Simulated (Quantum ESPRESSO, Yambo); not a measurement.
An input for Quantum ESPRESSO 7.5 (MoSeS (2H monolayer (Janus))):

```
&control
  calculation = 'scf'
  prefix = 'x'
  outdir = 'o'
  pseudo_dir = 'pseudo'
/
&system
  ibrav = 0
  nat = 3
  ntyp = 3
  ecutwfc = 104.0
  nbnd = 54
  force_symmorphic = .true.
  noncolin = .true.
  lspinorb = .true.
/
&electrons
  conv_thr = 1e-10
  electron_maxstep = 80
  mixing_beta = 0.5
/
ATOMIC_SPECIES
  Mo 95.95 Mo.upf
  S 32.06 S.upf
  Se 78.971 Se.upf
CELL_PARAMETERS angstrom
  3.1870516171 0.0000000003 0.0000000000
  -1.5935258088 2.7600676635 0.0000000000
  0.0000000000 0.0000000000 16.0000000000
ATOMIC_POSITIONS crystal
  Mo 0.3333333333 0.6666666667 0.5037324969
  S 0.6666666667 0.3333333333 0.6005948816
  Se 0.6666666667 0.3333333333 0.3956726214
K_POINTS automatic
  12 12 1 0 0 0
```

```sh
OMP_NUM_THREADS=1 mpirun -n 8 pw.x -nk 8 -in pw.in > pw.out
```

Q: How long will it take on 8 MPI ranks of Intel Xeon 6975P-C (Granite Rapids), shared host, and how much memory?

It took 2.4 min; on shared hardware allow 72 s to 4.8 min. Peak host memory was 3.5 GiB.

[Paths, hosts, dates, memory and timing lines, banners, echoed tables and standing remarks are left out of the program output.]

[Logs are printed without paths, hosts, clocks, repeated set-up lines and the standing remarks that a program may print on its own settings, such as how far it seeks lower states.]

[Runs of the session that timed out or met a known fault of the program may be left out.]

[Hosts, paths, dates, database ids (printed as entryN), source tags and the programs' standing remarks are cut or masked in the printed files.]
